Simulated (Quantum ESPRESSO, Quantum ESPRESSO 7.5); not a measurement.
# antimonene, 1 layer, rectangular cell: a series in strain along the second axis

What law, if any, do the results for antimonene, 1 layer, rectangular cell follow against strain along the second axis?

Calculated with Quantum ESPRESSO 7.5; plane-wave DFT, PBE, GBRV ultrasoft pseudopotentials.

**1. The structure**

The cell holds 4 atoms: 4 Sb. Cell: a = 4.120 Å, b = 7.136 Å, c = 16.650 Å, α = 90.0°, β = 90.0°, γ = 90.0°. It derives from Sb. Vacuum lies along c.

As a file:

```cif
data_structure
_symmetry_space_group_name_H-M 'P 1'
_symmetry_Int_Tables_number 1
_cell_length_a 4.1200
_cell_length_b 7.1360
_cell_length_c 16.6500
_cell_angle_alpha 90.000
_cell_angle_beta 90.000
_cell_angle_gamma 90.000
_cell_volume 489.52
loop_
_atom_site_label
_atom_site_type_symbol
_atom_site_fract_x
_atom_site_fract_y
_atom_site_fract_z
_atom_site_occupancy
Sb1 Sb 0.50000 0.16667 0.45045 1
Sb2 Sb 0.00000 0.66667 0.45045 1
Sb3 Sb 0.00000 0.33333 0.54955 1
Sb4 Sb 0.50000 0.83333 0.54955 1
```

Set-up: Cell and atoms are first relaxed; each strained cell is then held, the other axis too, and the atoms relax in it. A periodic run with 15 Å of vacuum in the starting cell gives the vacuum levels, and bands follow along a path.

Members -2, -1, 0, 1 and 2 took the same steps and show in the table alone.

**2. Variable-cell relaxation of the reference**

What the set-up leaves free in this member is relaxed.

The input, ref.relax.in:

```
&control
  prefix = 'ref.relax'
  outdir = './out'
  pseudo_dir = './pseudo'
  nstep = 80
  forc_conv_thr = 0.0004
  calculation = 'vc-relax'
  etot_conv_thr = 1e-06
/
&system
  ibrav = 0
  nat = 4
  ntyp = 1
  ecutwfc = 50
  ecutrho = 250
  occupations = 'smearing'
  smearing = 'fd'
  degauss = 0.004
/
&electrons
  conv_thr = 1e-09
  mixing_beta = 0.4
  electron_maxstep = 120
  mixing_mode = 'plain'
/
&ions
/
&cell
  cell_dofree = '2Dxy'
  press_conv_thr = 0.3
/
ATOMIC_SPECIES
  Sb  121.7600  sb_pbe_v1.4.uspp.F.UPF
CELL_PARAMETERS angstrom
  4.12000000000000 0.00000000000000 0.00000000000000
  0.00000000000000 7.13604932718377 0.00000000000000
  0.00000000000000 0.00000000000000 16.65000000000000
ATOMIC_POSITIONS crystal
  Sb  0.500000000000 0.166666666600 0.450450450450
  Sb  0.000000000000 0.666666666600 0.450450450450
  Sb  0.000000000000 0.333333333400 0.549549549550
  Sb  0.500000000000 0.833333333400 0.549549549550
K_POINTS automatic
  8 4 1 0 0 0
```

Launch:

```sh
OMP_NUM_THREADS=1 mpirun -n 4 pw.x -nk 2 -in ref.relax.in > ref.relax.out
```

The program printed:

```text
Program PWSCF v.7.5 starts
[citation notice left out]

     Parallel version (MPI & OpenMP), running on       4 processor cores
     Number of MPI processes:                 4
     Threads/MPI process:                     1

     MPI processes distributed on     1 nodes
[...]
Current dimensions of program PWSCF are:
     Max number of different atomic species (ntypx) = 10
     Max number of k-points (npk) =  40000
     Max angular momentum in pseudopotentials (lmaxx) =  4
     Found identity + (  0.5000 -0.5000  0.0000) symmetry
     This is a supercell, fractional translations are disabled
     Message from routine setup:
     using ibrav=0 with symmetry is DISCOURAGED, use correct ibrav instead

     K-points division:     npool     =       2
     R & G space division:  proc/nbgrp/npool/nimage =       2
     Subspace diagonalization in iterative solution of the eigenvalue problem:
     a serial algorithm will be used

     Parallelization info
     --------------------
     sticks:   dense  smooth     PW     G-vecs:    dense   smooth      PW
     Min        1042     839    239               110268    78923   11941
     Max        1043     840    240               110275    78924   11948
     Sum        2085    1679    479               220543   157847   23889

     Using Slab Decomposition

     bravais-lattice index     =            0
     lattice parameter (alat)  =       7.7857  a.u.
     unit-cell volume          =    3303.4360 (a.u.)^3
     number of atoms/cell      =            4
     number of atomic types    =            1
     number of electrons       =        60.00
     number of Kohn-Sham states=           36
     kinetic-energy cutoff     =      50.0000  Ry
     charge density cutoff     =     250.0000  Ry
     scf convergence threshold =      1.0E-09
     mixing beta               =       0.4000
     number of iterations used =            8  plain     mixing
     energy convergence thresh.=      1.0E-06
     force convergence thresh. =      4.0E-04
     press convergence thresh. =      3.0E-01
     Exchange-correlation=  SLA  PW   PBX  PBC
                           (   1   4   3   4   0   0   0)
     nstep                     =           80

     celldm(1)=   7.785672  celldm(2)=   0.000000  celldm(3)=   0.000000
     celldm(4)=   0.000000  celldm(5)=   0.000000  celldm(6)=   0.000000

     crystal axes: (cart. coord. in units of alat)
               a(1) = (   1.000000   0.000000   0.000000 )
               a(2) = (   0.000000   1.732051   0.000000 )
               a(3) = (   0.000000   0.000000   4.041262 )

     reciprocal axes: (cart. coord. in units 2 pi/alat)
               b(1) = (  1.000000  0.000000  0.000000 )
               b(2) = (  0.000000  0.577350  0.000000 )
               b(3) = (  0.000000  0.000000  0.247447 )

     PseudoPot. # 1 for Sb read from file:
     ./pseudo/sb_pbe_v1.4.uspp.F.UPF
     Pseudo is Ultrasoft + core correction, Zval = 15.0
     Generated by new atomic code, or converted to UPF format
     Using radial grid of  891 points,  6 beta functions with:
                l(1) =   0
                l(2) =   0
                l(3) =   1
                l(4) =   1
                l(5) =   2
                l(6) =   2
     Q(r) pseudized with  8 coefficients,  rinner =    1.350   1.350   1.350
                                                       1.350   1.350

     atomic species   valence    mass     pseudopotential
     Sb               15.00   121.76000     Sb( 1.00)

      4 Sym. Ops., with inversion, found

   Cartesian axes

     site n.     atom                  positions (alat units)
         1        Sb     tau(   1) = (   0.5000000   0.2886751   1.8203883  )
         2        Sb     tau(   2) = (   0.0000000   1.1547005   1.8203883  )
         3        Sb     tau(   3) = (   0.0000000   0.5773503   2.2208738  )
         4        Sb     tau(   4) = (   0.5000000   1.4433757   2.2208738  )

     number of k points=    15  Fermi-Dirac smearing, width (Ry)=  0.0040
                       cart. coord. in units 2pi/alat
        k(    1) = (   0.0000000   0.0000000   0.0000000), wk =   0.0625000
        k(    2) = (   0.0000000   0.1443376   0.0000000), wk =   0.1250000
        k(    3) = (   0.0000000  -0.2886751   0.0000000), wk =   0.0625000
        k(    4) = (   0.1250000   0.0000000   0.0000000), wk =   0.1250000
        k(    5) = (   0.1250000   0.1443376   0.0000000), wk =   0.2500000
        k(    6) = (   0.1250000  -0.2886751   0.0000000), wk =   0.1250000
        k(    7) = (   0.2500000   0.0000000   0.0000000), wk =   0.1250000
        k(    8) = (   0.2500000   0.1443376   0.0000000), wk =   0.2500000
        k(    9) = (   0.2500000  -0.2886751   0.0000000), wk =   0.1250000
        k(   10) = (   0.3750000   0.0000000   0.0000000), wk =   0.1250000
[...]
k(   15) = (  -0.5000000  -0.2886751   0.0000000), wk =   0.0625000

     Dense  grid:   220543 G-vectors     FFT dimensions: (  40,  72, 160)

     Smooth grid:   157847 G-vectors     FFT dimensions: (  36,  64, 144)

     Estimated max dynamical RAM per process >     293.08 MB

     Estimated total dynamical RAM >       1.09 GB

     Check: negative core charge=   -0.000003

     Initial potential from superposition of free atoms

     starting charge      55.9999, renormalised to      60.0000

     negative rho (up, down):  4.603E-04 0.000E+00
     Starting wfcs are   36 randomized atomic wfcs

     total cpu time spent up to now is        2.1 secs

     per-process dynamical memory:   118.7 Mb

     Self-consistent Calculation

     iteration #  1     ecut=    50.00 Ry     beta= 0.40
     Davidson diagonalization with overlap
     ethr =  1.00E-02,  avg # of iterations =  5.9

     negative rho (up, down):  5.546E-05 0.000E+00

     total cpu time spent up to now is        8.9 secs

     total energy              =    -739.22013234 Ry
     estimated scf accuracy    <       4.45342482 Ry

     iteration #  2     ecut=    50.00 Ry     beta= 0.40
[...]
negative rho (up, down):  2.285E-05 0.000E+00

[...]
total energy              =    -739.73802653 Ry
     estimated scf accuracy    <       0.24941882 Ry

     iteration #  3     ecut=    50.00 Ry     beta= 0.40
[...]
negative rho (up, down):  5.525E-05 0.000E+00

[...]
total energy              =    -739.78416779 Ry
     estimated scf accuracy    <       0.01373301 Ry

     iteration #  4     ecut=    50.00 Ry     beta= 0.40
[...]
Forces acting on atoms (cartesian axes, Ry/au):

     atom    1 type  1   force =     0.00000000   -0.00004864    0.00096508
     atom    2 type  1   force =     0.00000000   -0.00002816    0.00095575
     atom    3 type  1   force =     0.00000000    0.00002816   -0.00095575
     atom    4 type  1   force =     0.00000000    0.00004864   -0.00096508

     Total force =     0.001922     Total SCF correction =     0.000035

     Computing stress (Cartesian axis) and pressure

     negative rho (up, down):  1.004E-04 0.000E+00
          total   stress  (Ry/bohr**3)                   (kbar)     P=       -0.36
  -0.00000107   0.00000000   0.00000000           -0.16        0.00        0.00
   0.00000000  -0.00000193   0.00000006            0.00       -0.28        0.01
   0.00000000   0.00000006  -0.00000433            0.00        0.01       -0.64

     Energy error            =      3.9E-05 Ry
     Gradient error          =      9.7E-04 Ry/Bohr
     Cell gradient error     =      2.8E-01 kbar

     number of scf cycles    =   3
     number of bfgs steps    =   2

     enthalpy           old  =    -739.7850052113 Ry
     enthalpy           new  =    -739.7850442525 Ry

     CASE: enthalpy          _new < enthalpy          _old

     new trust radius        =       0.0026445105 bohr
     new conv_thr            =            2.4E-11 Ry

     new unit-cell volume =   3301.03522 a.u.^3 (   489.16295 Ang^3 )
     density =      1.65333 g/cm^3

CELL_PARAMETERS (angstrom)
   4.118733563   0.000000000   0.000000000
   0.000000000   7.133055780   0.000000000
   0.000000000   0.000000000  16.650000000

ATOMIC_POSITIONS (crystal)
Sb               0.5000000000        0.1666436289        0.4508306014
Sb               0.0000000000        0.6666408449        0.4508301885
Sb               0.0000000000        0.3333591551        0.5491698115
Sb               0.5000000000        0.8333563711        0.5491693986

[...]
NEW-OLD atomic charge density approx. for the potential
     New effective cutoffs (rho, wfc):  250.19   50.04

     Check: negative core charge=   -0.000003

     negative rho (up, down):  1.009E-04 0.000E+00

     total cpu time spent up to now is      141.0 secs

     per-process dynamical memory:   127.2 Mb

[...]
!    total energy              =    -739.78504971 Ry
[...]
Total force =     0.000100     Total SCF correction =     0.000015
[...]
number of bfgs steps    =   3
[...]
new trust radius        =       0.0002514544 bohr
[...]
!    total energy              =    -739.78504979 Ry
[...]
Total force =     0.000074     Total SCF correction =     0.000006
[...]
Self-consistent Calculation

     iteration #  1     ecut=    50.00 Ry     beta= 0.40
     Davidson diagonalization with overlap
     c_bands:  1 eigenvalues not converged
     c_bands:  1 eigenvalues not converged
     c_bands:  1 eigenvalues not converged
     c_bands:  4 eigenvalues not converged
     c_bands:  1 eigenvalues not converged
     ethr =  1.00E-06,  avg # of iterations = 19.3

     negative rho (up, down):  1.979E-06 0.000E+00

     total cpu time spent up to now is      227.3 secs

     total energy              =    -739.10950390 Ry
     estimated scf accuracy    <       4.65898942 Ry

[...]
iteration # 13     ecut=    50.00 Ry     beta= 0.40
[...]
negative rho (up, down):  9.714E-05 0.000E+00

[...]
End of self-consistent calculation

          k = 0.0000 0.0000 0.0000 ( 19777 PWs)   bands (ev):

   -29.8644 -29.8643 -29.8570 -29.8037 -29.7936 -29.7934 -29.7635 -29.7496
   -29.7360 -29.7349 -29.7299 -29.7005 -29.7000 -29.6878 -29.6874 -29.6595
   -29.6518 -29.6113 -29.6078 -29.6077 -12.5502 -10.6338  -9.0607  -7.5974
    -4.2257  -2.8345  -2.7459  -1.8821  -1.2884  -1.2876   0.2943   0.3604
     1.1727   1.5070   2.2658   2.8830

          k = 0.0000 0.1444 0.0000 ( 19718 PWs)   bands (ev):

   -29.8633 -29.8581 -29.8566 -29.8110 -29.7925 -29.7885 -29.7805 -29.7562
   -29.7475 -29.7307 -29.7162 -29.6960 -29.6908 -29.6881 -29.6822 -29.6563
   -29.6539 -29.6166 -29.6108 -29.6083 -12.3847 -11.1745  -8.4576  -7.5999
    -4.3200  -2.6760  -2.5481  -2.3294  -1.8196  -1.6319   0.0911   0.7356
     1.5754   1.6675   1.8252   2.2835

          k = 0.0000-0.2888 0.0000 ( 19658 PWs)   bands (ev):

   -29.8608 -29.8608 -29.8353 -29.8352 -29.7897 -29.7897 -29.7750 -29.7750
   -29.7405 -29.7405 -29.7008 -29.7008 -29.6899 -29.6899 -29.6609 -29.6609
   -29.6396 -29.6395 -29.6095 -29.6095 -11.9022 -11.9021  -7.7816  -7.7816
    -3.8892  -3.8892  -2.2309  -2.2309  -1.8292  -1.8292   0.0809   0.0809
     2.1755   2.1755   2.2095   2.2095

          k = 0.1250 0.0000 0.0000 ( 19741 PWs)   bands (ev):

   -29.8636 -29.8584 -29.8572 -29.7969 -29.7925 -29.7900 -29.7604 -29.7480
   -29.7440 -29.7394 -29.7234 -29.7040 -29.6952 -29.6904 -29.6876 -29.6630
   -29.6533 -29.6146 -29.6125 -29.6081 -12.4260 -10.5059  -9.1259  -7.5966
    -4.2914  -3.2615  -2.7405  -2.3096  -1.8339  -1.5982   0.9597   1.0247
     1.2101   1.2169   1.8715   2.0224

          k = 0.1250 0.1444 0.0000 ( 19706 PWs)   bands (ev):

   -29.8626 -29.8582 -29.8508 -29.8045 -29.7915 -29.7853 -29.7787 -29.7583
   -29.7457 -29.7272 -29.7212 -29.6937 -29.6924 -29.6880 -29.6857 -29.6595
   -29.6555 -29.6230 -29.6118 -29.6086 -12.2620 -11.0592  -8.5265  -7.6201
    -4.2336  -3.3717  -3.0081  -2.2309  -1.9565  -1.7762   0.6687   0.7964
     1.5192   1.5908   2.0725   2.2242

          k = 0.1250-0.2888 0.0000 ( 19728 PWs)   bands (ev):

   -29.8605 -29.8605 -29.8297 -29.8297 -29.7876 -29.7876 -29.7744 -29.7744
   -29.7380 -29.7380 -29.7047 -29.7047 -29.6887 -29.6887 -29.6632 -29.6632
   -29.6443 -29.6443 -29.6102 -29.6102 -11.7837 -11.7836  -7.8486  -7.8486
    -3.8718  -3.8717  -2.8984  -2.8983  -1.7908  -1.7908   0.7454   0.7455
     1.6054   1.6054   2.4278   2.4278

[...]
the Fermi energy is    -0.6412 ev

!    total energy              =    -739.78503460 Ry
     estimated scf accuracy    <          1.5E-12 Ry
     smearing contrib. (-TS)   =      -0.00000010 Ry
     internal energy E=F+TS    =    -739.78503450 Ry

     The total energy is F=E-TS. E is the sum of the following terms:
     one-electron contribution =   -1798.07298246 Ry
     hartree contribution      =     909.00106859 Ry
     xc contribution           =    -176.02921342 Ry
     ewald contribution        =     325.31609279 Ry

     convergence has been achieved in  13 iterations

     negative rho (up, down):  9.714E-05 0.000E+00

     Forces acting on atoms (cartesian axes, Ry/au):

     atom    1 type  1   force =     0.00000000   -0.00000828   -0.00001452
     atom    2 type  1   force =     0.00000000   -0.00000391   -0.00001672
     atom    3 type  1   force =     0.00000000    0.00000391    0.00001672
     atom    4 type  1   force =     0.00000000    0.00000828    0.00001452

     Total force =     0.000034     Total SCF correction =     0.000010
     SCF correction compared to forces is large: reduce conv_thr to get better values

     Computing stress (Cartesian axis) and pressure

     negative rho (up, down):  9.714E-05 0.000E+00
          total   stress  (Ry/bohr**3)                   (kbar)     P=       -0.17
  -0.00000015   0.00000000   0.00000000           -0.02        0.00        0.00
   0.00000000  -0.00000090  -0.00000000            0.00       -0.13       -0.00
   0.00000000  -0.00000000  -0.00000249            0.00       -0.00       -0.37

[...]
=------------------------------------------------------------------------------=
   JOB DONE.
=------------------------------------------------------------------------------=
```

Run time: 4.9 min. Hardware: 4 MPI ranks of Arm Neoverse V1, shared host; peak memory 1.2 GiB; 20 min of CPU time.

The steps of the relaxation:

| step | energy less that of the first step (eV) | largest force (eV/Å) | volume (Å³) |
| --- | --- | --- | --- |
| 1 | 0.0000 | 0.1142 | 489.52 |
| 2 | -0.0009 | 0.0714 | 489.40 |
| 3 | -0.0015 | 0.0248 | 489.25 |
| 4 | -0.0015 | 0.0013 | 489.16 |
| 5 | -0.0015 | 0.0010 | 489.15 |
| 6 | -0.0013 | 0.0004 | 489.15 |

| cell as run | before | after | change |
| --- | --- | --- | --- |
| a (Å) | 4.120 | 4.119 | -0.0 % |
| b (Å) | 7.136 | 7.133 | -0.0 % |

 The last row is no step: it is a fresh SCF in the final cell with a new plane-wave basis, +0 meV from the row before.

Numbers from this step:

```
free energy  : -10065.2882 eV
Fermi energy : -0.6412 eV
```

(Part 1 of 7 ends here.)

[Logs are printed without paths, hosts, clocks, repeated set-up lines and the standing remarks that a program may print on its own settings, such as how far it seeks lower states.]

[Hosts, paths, dates, database ids (printed as entryN), source tags and the programs' standing remarks are cut or masked in the printed files.]

[Maps of the electrostatic potential energy from the unnamed code leave out the sawtooth potential of an applied field or a dipole correction, so their vacuum need not be flat; planar profiles and work functions include it.]
